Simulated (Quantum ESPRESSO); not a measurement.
# 2H-WTe2, 1 layer, stepped through biaxial strain, part 2 of 7

Wanted: a table for 2H-WTe2, 1 layer against biaxial strain, and what can be fitted to it.

Quantum ESPRESSO 7.5; plane-wave DFT, PBE, GBRV ultrasoft pseudopotentials.

So far. Step 2 (Relaxing cell and ions of the reference):  The last row is no step: it is a fresh SCF in the final cell with a new plane-wave basis, -1 meV from the row before.

### 3. Relaxation with pw.x, -4 %

Contents of m0.relax.in:

```
&control
  prefix = 'm0.relax'
  outdir = './out'
  pseudo_dir = './pseudo'
  nstep = 40
  forc_conv_thr = 0.0003
  calculation = 'relax'
  tstress = .true.
/
&system
  ibrav = 0
  nat = 3
  ntyp = 2
  ecutwfc = 50
  ecutrho = 250
  occupations = 'smearing'
  smearing = 'fd'
  degauss = 0.002
/
&electrons
  conv_thr = 1e-09
  mixing_beta = 0.4
  electron_maxstep = 120
  mixing_mode = 'plain'
/
&ions
/
ATOMIC_SPECIES
  Te  127.6000  te_pbe_v1.uspp.F.UPF
  W   183.8400  w_pbe_v1.2.uspp.F.UPF
CELL_PARAMETERS angstrom
  3.42456672000000 0.00000000000000 0.00000000000000
  -1.71228336000000 2.96576177664000 0.00000000000000
  0.00000000000000 0.00000000000000 18.98363184400000
ATOMIC_POSITIONS crystal
  Te  0.333333333300 0.666666666700 0.404200749900
  W   0.000000000000 0.000000000000 0.500000000000
  Te  0.333333333300 0.666666666700 0.595799250100
K_POINTS automatic
  12 12 1 0 0 0
```

On the command line:

```bash
OMP_NUM_THREADS=1 mpirun -n 4 pw.x -nk 4 -in m0.relax.in > m0.relax.out
```

The log of the run:

```text
[banner, memory and clock lines left out]
Program PWSCF v.7.5 starts
[citation notice left out]

[...]
Message from routine setup:
[...]
bravais-lattice index     =            0
     lattice parameter (alat)  =       6.4715  a.u.
     unit-cell volume          =    1301.1213 (a.u.)^3
     number of atoms/cell      =            3
     number of atomic types    =            2
     number of electrons       =        26.00
     number of Kohn-Sham states=           17
     kinetic-energy cutoff     =      50.0000  Ry
     charge density cutoff     =     250.0000  Ry
     scf convergence threshold =      1.0E-09
     mixing beta               =       0.4000
     number of iterations used =            8  plain     mixing
     energy convergence thresh.=      1.0E-04
     force convergence thresh. =      3.0E-04
     Exchange-correlation= SLA  PW   PBE  PBE
                           (   1   4   3   4   0   0   0)
     nstep                     =           40

[...]
PseudoPot. # 1 for Te read from file:
     ./pseudo/te_pbe_v1.uspp.F.UPF
     Pseudo is Ultrasoft + core correction, Zval =  6.0
     Generated by new atomic code, or converted to UPF format
     Using radial grid of  891 points,  5 beta functions with:
                l(1) =   0
                l(2) =   0
                l(3) =   1
                l(4) =   1
                l(5) =   2
     Q(r) pseudized with  6 coefficients,  rinner =    1.800   1.800   1.800
                                                       1.800   1.800

     PseudoPot. # 2 for W  read from file:
     ./pseudo/w_pbe_v1.2.uspp.F.UPF
     Pseudo is Ultrasoft + core correction, Zval = 14.0
     Generated by new atomic code, or converted to UPF format
     Using radial grid of  923 points,  8 beta functions with:
                l(1) =   0
                l(2) =   0
                l(3) =   0
                l(4) =   1
                l(5) =   1
                l(6) =   2
                l(7) =   2
                l(8) =   3
     Q(r) pseudized with  6 coefficients,  rinner =    1.350   1.350   1.350
                                                       1.350   1.350   1.350
                                                       1.350

     atomic species   valence    mass     pseudopotential
     Te                6.00   127.60000     Te( 1.00)
     W                14.00   183.84000     W ( 1.00)

     12 Sym. Ops. (no inversion) found

[...]
number of k points=    19  Fermi-Dirac smearing, width (Ry)=  0.0020
[...]
Dense  grid:    86785 G-vectors     FFT dimensions: (  36,  36, 192)

     Smooth grid:    62303 G-vectors     FFT dimensions: (  30,  30, 162)

     Initial potential from superposition of free atoms

     starting charge      25.8992, renormalised to      26.0000

     negative rho (up, down):  6.278E-02 0.000E+00
     Starting wfcs are   21 randomized atomic wfcs

     per-process dynamical memory:    73.2 Mb

     Self-consistent Calculation

     iteration #  1     ecut=    50.00 Ry     beta= 0.40
     Davidson diagonalization with overlap
     ethr =  1.00E-02,  avg # of iterations =  2.1

     Threshold (ethr) on eigenvalues was too large:
     Diagonalizing with lowered threshold

     Davidson diagonalization with overlap
     ethr =  7.78E-04,  avg # of iterations =  1.1

     negative rho (up, down):  6.497E-02 0.000E+00

     total energy              =    -212.05551055 Ry
     estimated scf accuracy    <       0.21498728 Ry

     iteration #  2     ecut=    50.00 Ry     beta= 0.40
[...]
negative rho (up, down):  6.508E-02 0.000E+00

[...]
total energy              =    -212.06863349 Ry
     estimated scf accuracy    <       0.53724663 Ry

     iteration #  3     ecut=    50.00 Ry     beta= 0.40
[...]
negative rho (up, down):  6.718E-02 0.000E+00

[...]
total energy              =    -212.13156024 Ry
     estimated scf accuracy    <       0.00778394 Ry

     iteration #  4     ecut=    50.00 Ry     beta= 0.40
[...]
negative rho (up, down):  6.744E-02 0.000E+00

[...]
total energy              =    -212.13254478 Ry
     estimated scf accuracy    <       0.00289980 Ry

     iteration #  5     ecut=    50.00 Ry     beta= 0.40
[...]
negative rho (up, down):  6.788E-02 0.000E+00

[...]
total energy              =    -212.13314405 Ry
     estimated scf accuracy    <       0.00182814 Ry

     iteration #  6     ecut=    50.00 Ry     beta= 0.40
[...]
negative rho (up, down):  6.782E-02 0.000E+00

[...]
total energy              =    -212.13343014 Ry
     estimated scf accuracy    <       0.00003977 Ry

[...]
iteration #  9     ecut=    50.00 Ry     beta= 0.40
[...]
negative rho (up, down):  6.765E-02 0.000E+00

[...]
total energy              =    -212.13344207 Ry
     estimated scf accuracy    <       0.00000018 Ry

     iteration # 10     ecut=    50.00 Ry     beta= 0.40
[...]
negative rho (up, down):  6.765E-02 0.000E+00

[...]
total energy              =    -212.13344207 Ry
     estimated scf accuracy    <       0.00000003 Ry

     iteration # 11     ecut=    50.00 Ry     beta= 0.40
[...]
negative rho (up, down):  6.765E-02 0.000E+00

[...]
total energy              =    -212.13344208 Ry
     estimated scf accuracy    <       0.00000001 Ry

     iteration # 12     ecut=    50.00 Ry     beta= 0.40
[...]
negative rho (up, down):  6.765E-02 0.000E+00

[...]
End of self-consistent calculation

          k = 0.0000 0.0000 0.0000 (  7791 PWs)   bands (ev):

   -72.6000 -36.8993 -36.7605 -36.7605 -12.3032 -11.0910  -4.7943  -1.1218
    -0.5062  -0.5062   0.4388   0.4922   0.4922   4.7393   4.7393   5.0194
     5.0194

          k = 0.0000 0.0962 0.0000 (  7785 PWs)   bands (ev):

   -72.5996 -36.8973 -36.7707 -36.7630 -12.1881 -11.0142  -4.6633  -1.2352
    -0.7974  -0.4083   0.3252   0.4371   0.4525   4.2944   4.3269   4.7781
     4.8647

[...]
the Fermi energy is     1.8363 ev

!    total energy              =    -212.13344209 Ry
     estimated scf accuracy    <          4.9E-10 Ry
     smearing contrib. (-TS)   =      -0.00000000 Ry
     internal energy E=F+TS    =    -212.13344209 Ry

     The total energy is F=E-TS. E is the sum of the following terms:
     one-electron contribution =    -830.85717930 Ry
     hartree contribution      =     416.63614324 Ry
     xc contribution           =     -70.34181594 Ry
     ewald contribution        =     272.42940991 Ry

     convergence has been achieved in  12 iterations

     negative rho (up, down):  6.765E-02 0.000E+00

     Forces acting on atoms (cartesian axes, Ry/au):

     atom    1 type  1   force =     0.00000000    0.00000000   -0.03696543
     atom    2 type  2   force =     0.00000000    0.00000000    0.00000000
     atom    3 type  1   force =    -0.00000000   -0.00000000    0.03696543

     Total force =     0.052277     Total SCF correction =     0.000053

     Computing stress (Cartesian axis) and pressure

     negative rho (up, down):  6.765E-02 0.000E+00
          total   stress  (Ry/bohr**3)                   (kbar)     P=       34.73
   0.00025832  -0.00000000   0.00000000           38.00       -0.00        0.00
   0.00000000   0.00025832   0.00000000            0.00       38.00        0.00
   0.00000000   0.00000000   0.00019159            0.00        0.00       28.18

     BFGS Geometry Optimization
     Energy error            =      2.7E-03 Ry
     Gradient error          =      3.7E-02 Ry/Bohr

     number of scf cycles    =   1
     number of bfgs steps    =   0

     energy             new  =    -212.1334420882 Ry

     new trust radius        =       0.0369654316 bohr
     new conv_thr            =       0.0000000010 Ry

ATOMIC_POSITIONS (crystal)
Te               0.3333333333        0.6666666667        0.4031703220
W                0.0000000000        0.0000000000        0.5000000000
Te               0.3333333333        0.6666666667        0.5968296780

[...]
NEW-OLD atomic charge density approx. for the potential

     negative rho (up, down):  6.769E-02 0.000E+00

     per-process dynamical memory:   117.7 Mb

[...]
!    total energy              =    -212.13570889 Ry
[...]
Total force =     0.034601     Total SCF correction =     0.000015
[...]
number of bfgs steps    =   1
[...]
energy             new  =    -212.1357088896 Ry
[...]
new trust radius        =       0.0406619747 bohr
[...]
!    total energy              =    -212.13716388 Ry
[...]
Total force =     0.016179     Total SCF correction =     0.000012
[...]
number of bfgs steps    =   2
[...]
energy             new  =    -212.1371638768 Ry
[...]
new trust radius        =       0.0357138120 bohr
[...]
!    total energy              =    -212.13759114 Ry
[...]
Total force =     0.000867     Total SCF correction =     0.000001
[...]
number of bfgs steps    =   3
[...]
energy             new  =    -212.1375911407 Ry
[...]
new trust radius        =       0.0020230959 bohr
[...]
Self-consistent Calculation

     iteration #  1     ecut=    50.00 Ry     beta= 0.40
     Davidson diagonalization with overlap
     ethr =  1.00E-06,  avg # of iterations =  2.0

     Threshold (ethr) on eigenvalues was too large:
     Diagonalizing with lowered threshold

     Davidson diagonalization with overlap
     ethr =  2.18E-09,  avg # of iterations =  4.2

     negative rho (up, down):  6.769E-02 0.000E+00

     total energy              =    -212.13759217 Ry
     estimated scf accuracy    <       0.00000072 Ry

[...]
iteration #  7     ecut=    50.00 Ry     beta= 0.40
[...]
negative rho (up, down):  6.769E-02 0.000E+00

[...]
End of self-consistent calculation

          k = 0.0000 0.0000 0.0000 (  7791 PWs)   bands (ev):

   -72.6092 -36.8883 -36.7315 -36.7315 -12.0886 -11.0487  -4.6724  -1.2282
    -0.2024  -0.2024   0.3752   0.7319   0.7319   4.7523   4.7523   4.9472
     4.9472

          k = 0.0000 0.0962 0.0000 (  7785 PWs)   bands (ev):

   -72.6088 -36.8864 -36.7413 -36.7339 -11.9752 -10.9687  -4.5399  -1.3001
    -0.4953  -0.1062   0.4025   0.5676   0.6286   4.2146   4.3215   4.7155
     4.8569

[...]
the Fermi energy is     1.8678 ev

!    total energy              =    -212.13759241 Ry
     estimated scf accuracy    <          2.0E-12 Ry
     smearing contrib. (-TS)   =      -0.00000000 Ry
     internal energy E=F+TS    =    -212.13759241 Ry

     The total energy is F=E-TS. E is the sum of the following terms:
     one-electron contribution =    -817.51374355 Ry
     hartree contribution      =     410.00069188 Ry
     xc contribution           =     -70.24787585 Ry
     ewald contribution        =     265.62333511 Ry

     convergence has been achieved in   7 iterations

     negative rho (up, down):  6.769E-02 0.000E+00

     Forces acting on atoms (cartesian axes, Ry/au):

     atom    1 type  1   force =     0.00000000   -0.00000000   -0.00001698
     atom    2 type  2   force =     0.00000000    0.00000000    0.00000000
     atom    3 type  1   force =     0.00000000    0.00000000    0.00001698

     Total force =     0.000024     Total SCF correction =     0.000003
     SCF correction compared to forces is large: reduce conv_thr to get better values

     Computing stress (Cartesian axis) and pressure

     negative rho (up, down):  6.769E-02 0.000E+00
          total   stress  (Ry/bohr**3)                   (kbar)     P=       17.12
   0.00017634  -0.00000000  -0.00000000           25.94       -0.00       -0.00
  -0.00000000   0.00017634   0.00000000           -0.00       25.94        0.00
   0.00000000  -0.00000000  -0.00000356            0.00       -0.00       -0.52

     Energy error            =      1.3E-06 Ry
     Gradient error          =      1.7E-05 Ry/Bohr

     bfgs converged in   5 scf cycles and   4 bfgs steps
     (criteria: energy <  1.0E-04 Ry, force <  3.0E-04 Ry/Bohr)

     End of BFGS Geometry Optimization

     Final energy             =    -212.1375924141 Ry

     File ./out/m0.relax.bfgs deleted, as requested
Begin final coordinates

ATOMIC_POSITIONS (crystal)
Te               0.3333333333        0.6666666667        0.4009849181
W               -0.0000000000       -0.0000000000        0.5000000000
Te               0.3333333333        0.6666666667        0.5990150819
End final coordinates

[...]
```

Elapsed: 85 s, on 4 MPI ranks of Arm Neoverse V1, shared host; peak memory 1 GiB.

Relaxation path:

| step | energy less that of the first step (eV) | largest force (eV/Å) |
| --- | --- | --- |
| 1 | 0.0000 | 0.9504 |
| 2 | -0.0308 | 0.6291 |
| 3 | -0.0506 | 0.2942 |
| 4 | -0.0565 | 0.0158 |
| 5 | -0.0565 | 0.0004 |

The atoms that moved most (Å):

| atom | dx | dy | dz | length |
| --- | --- | --- | --- | --- |
| Te3 | 0.000 | 0.000 | 0.061 | 0.061 |
| Te1 | 0.000 | 0.000 | -0.061 | 0.061 |

The relaxed structure:

```xyz
3
Lattice="3.4246 0.0000 0.0000 -1.7123 2.9658 0.0000 0.0000 0.0000 18.9836" Properties=species:S:1:pos:R:3
Te    0.0000    1.9772    7.6122
W     0.0000    0.0000    9.4918
Te    0.0000    1.9772   11.3715
```

The relaxation lowers the energy by 19 meV an atom.

This step gave:

| Property | Result |
| --- | --- |
| free energy | -2886.2790 eV |
| Fermi energy | 1.868 eV |

### 4. Ground state, -4 %

The self-consistent run of this member.

Contents of m0.scf.in:

```
&control
  prefix = 'm0.scf'
  outdir = './out'
  pseudo_dir = './pseudo'
  calculation = 'scf'
  tprnfor = .true.
/
&system
  ibrav = 0
  nat = 3
  ntyp = 2
  ecutwfc = 40
  ecutrho = 200
  occupations = 'smearing'
  smearing = 'fd'
  degauss = 0.002
  nbnd = 17
/
&electrons
  conv_thr = 1e-09
  mixing_beta = 0.4
  electron_maxstep = 120
  mixing_mode = 'plain'
/
ATOMIC_SPECIES
  Te  127.6000  te_pbe_v1.uspp.F.UPF
  W   183.8400  w_pbe_v1.2.uspp.F.UPF
CELL_PARAMETERS angstrom
  3.42456672000000 0.00000000000000 0.00000000000000
  -1.71228336000000 2.96576177664000 0.00000000000000
  0.00000000000000 0.00000000000000 18.98363184400000
ATOMIC_POSITIONS crystal
  Te  0.333333333300 0.666666666700 0.400984918100
  W   0.000000000000 0.000000000000 0.500000000000
  Te  0.333333333300 0.666666666700 0.599015081900
K_POINTS automatic
  12 12 1 0 0 0
```

On the command line:

```bash
OMP_NUM_THREADS=1 mpirun -n 4 pw.x -nk 4 -in m0.scf.in > m0.scf.out
```

The log of the run:

```text
[banner, memory and clock lines left out]
Program PWSCF v.7.5 starts
[citation notice left out]

[...]
Message from routine setup:
[...]
bravais-lattice index     =            0
     lattice parameter (alat)  =       6.4715  a.u.
     unit-cell volume          =    1301.1213 (a.u.)^3
     number of atoms/cell      =            3
     number of atomic types    =            2
     number of electrons       =        26.00
     number of Kohn-Sham states=           17
     kinetic-energy cutoff     =      40.0000  Ry
     charge density cutoff     =     200.0000  Ry
     scf convergence threshold =      1.0E-09
     mixing beta               =       0.4000
     number of iterations used =            8  plain     mixing
     Exchange-correlation= SLA  PW   PBE  PBE
                           (   1   4   3   4   0   0   0)

[...]
PseudoPot. # 1 for Te read from file:
     ./pseudo/te_pbe_v1.uspp.F.UPF
     Pseudo is Ultrasoft + core correction, Zval =  6.0
     Generated by new atomic code, or converted to UPF format
     Using radial grid of  891 points,  5 beta functions with:
                l(1) =   0
                l(2) =   0
                l(3) =   1
                l(4) =   1
                l(5) =   2
     Q(r) pseudized with  6 coefficients,  rinner =    1.800   1.800   1.800
                                                       1.800   1.800

     PseudoPot. # 2 for W  read from file:
     ./pseudo/w_pbe_v1.2.uspp.F.UPF
     Pseudo is Ultrasoft + core correction, Zval = 14.0
     Generated by new atomic code, or converted to UPF format
     Using radial grid of  923 points,  8 beta functions with:
                l(1) =   0
                l(2) =   0
                l(3) =   0
                l(4) =   1
                l(5) =   1
                l(6) =   2
                l(7) =   2
                l(8) =   3
     Q(r) pseudized with  6 coefficients,  rinner =    1.350   1.350   1.350
                                                       1.350   1.350   1.350
                                                       1.350

     atomic species   valence    mass     pseudopotential
     Te                6.00   127.60000     Te( 1.00)
     W                14.00   183.84000     W ( 1.00)

     12 Sym. Ops. (no inversion) found

[...]
number of k points=    19  Fermi-Dirac smearing, width (Ry)=  0.0020
[...]
Dense  grid:    62303 G-vectors     FFT dimensions: (  30,  30, 162)

     Smooth grid:    44371 G-vectors     FFT dimensions: (  27,  27, 150)

     Initial potential from superposition of free atoms

     starting charge      25.8992, renormalised to      26.0000

     negative rho (up, down):  6.602E-02 0.000E+00
     Starting wfcs are   21 randomized atomic wfcs

     per-process dynamical memory:    53.5 Mb

     Self-consistent Calculation

     iteration #  1     ecut=    40.00 Ry     beta= 0.40
     Davidson diagonalization with overlap
     ethr =  1.00E-02,  avg # of iterations =  2.1

     Threshold (ethr) on eigenvalues was too large:
     Diagonalizing with lowered threshold

     Davidson diagonalization with overlap
     ethr =  8.04E-04,  avg # of iterations =  1.0

     negative rho (up, down):  6.748E-02 0.000E+00

     total energy              =    -212.05053457 Ry
     estimated scf accuracy    <       0.22230846 Ry

     iteration #  2     ecut=    40.00 Ry     beta= 0.40
[...]
negative rho (up, down):  6.742E-02 0.000E+00

[...]
total energy              =    -212.05477498 Ry
     estimated scf accuracy    <       0.66924300 Ry

     iteration #  3     ecut=    40.00 Ry     beta= 0.40
[...]
negative rho (up, down):  6.877E-02 0.000E+00

[...]
total energy              =    -212.13045037 Ry
     estimated scf accuracy    <       0.00797828 Ry

     iteration #  4     ecut=    40.00 Ry     beta= 0.40
[...]
negative rho (up, down):  6.914E-02 0.000E+00

[...]
total energy              =    -212.13159340 Ry
     estimated scf accuracy    <       0.00279282 Ry

     iteration #  5     ecut=    40.00 Ry     beta= 0.40
[...]
negative rho (up, down):  6.942E-02 0.000E+00

[...]
total energy              =    -212.13210096 Ry
     estimated scf accuracy    <       0.00177965 Ry

     iteration #  6     ecut=    40.00 Ry     beta= 0.40
[...]
negative rho (up, down):  6.937E-02 0.000E+00

[...]
total energy              =    -212.13238995 Ry
     estimated scf accuracy    <       0.00008541 Ry

[...]
iteration #  9     ecut=    40.00 Ry     beta= 0.40
[...]
negative rho (up, down):  6.923E-02 0.000E+00

[...]
total energy              =    -212.13240752 Ry
     estimated scf accuracy    <       0.00000090 Ry

     iteration # 10     ecut=    40.00 Ry     beta= 0.40
[...]
negative rho (up, down):  6.923E-02 0.000E+00

[...]
total energy              =    -212.13240766 Ry
     estimated scf accuracy    <          6.2E-09 Ry

     iteration # 11     ecut=    40.00 Ry     beta= 0.40
[...]
negative rho (up, down):  6.923E-02 0.000E+00

[...]
total energy              =    -212.13240767 Ry
     estimated scf accuracy    <       0.00000002 Ry

     iteration # 12     ecut=    40.00 Ry     beta= 0.40
[...]
negative rho (up, down):  6.923E-02 0.000E+00

[...]
End of self-consistent calculation

          k = 0.0000 0.0000 0.0000 (  5605 PWs)   bands (ev):

   -72.6172 -36.8928 -36.7368 -36.7368 -12.0890 -11.0490  -4.6726  -1.2283
    -0.2035  -0.2035   0.3743   0.7315   0.7315   4.7520   4.7520   4.9467
     4.9467

          k = 0.0000 0.0962 0.0000 (  5605 PWs)   bands (ev):

   -72.6169 -36.8912 -36.7464 -36.7392 -11.9756 -10.9690  -4.5402  -1.3004
    -0.4962  -0.1073   0.4016   0.5671   0.6281   4.2126   4.3209   4.7150
     4.8566

[...]
the Fermi energy is     1.8671 ev

!    total energy              =    -212.13240768 Ry
     estimated scf accuracy    <          5.7E-11 Ry
     smearing contrib. (-TS)   =      -0.00000000 Ry
     internal energy E=F+TS    =    -212.13240768 Ry

     The total energy is F=E-TS. E is the sum of the following terms:
     one-electron contribution =    -817.49693312 Ry
     hartree contribution      =     409.98982062 Ry
     xc contribution           =     -70.24863018 Ry
     ewald contribution        =     265.62333500 Ry

     convergence has been achieved in  12 iterations

     negative rho (up, down):  6.923E-02 0.000E+00

     Forces acting on atoms (cartesian axes, Ry/au):

     atom    1 type  1   force =    -0.00000000   -0.00000000   -0.00015792
     atom    2 type  2   force =     0.00000000    0.00000000    0.00000000
     atom    3 type  1   force =    -0.00000000   -0.00000000    0.00015792

     Total force =     0.000223     Total SCF correction =     0.000003

[...]
```

The job ended after 18 s (4 MPI ranks; peak memory 0.72 GiB).

Read from the output:

```
free energy                          : -2886.2084 eV
Fermi energy                         : 1.867 eV
valence top, on the run's zero       : 1.321 eV
conduction bottom, on the run's zero : 2.467 eV
gap by band count                    : 1.146 eV
```

(Part 2 of 7 ends here.)

[Logs are printed without paths, hosts, clocks, repeated set-up lines and the standing remarks that a program may print on its own settings, such as how far it seeks lower states.]

[Hosts, paths, dates, database ids (printed as entryN), source tags and the programs' standing remarks are cut or masked in the printed files.]

[Maps of the electrostatic potential energy from the unnamed code leave out the sawtooth potential of an applied field or a dipole correction, so their vacuum need not be flat; planar profiles and work functions include it.]
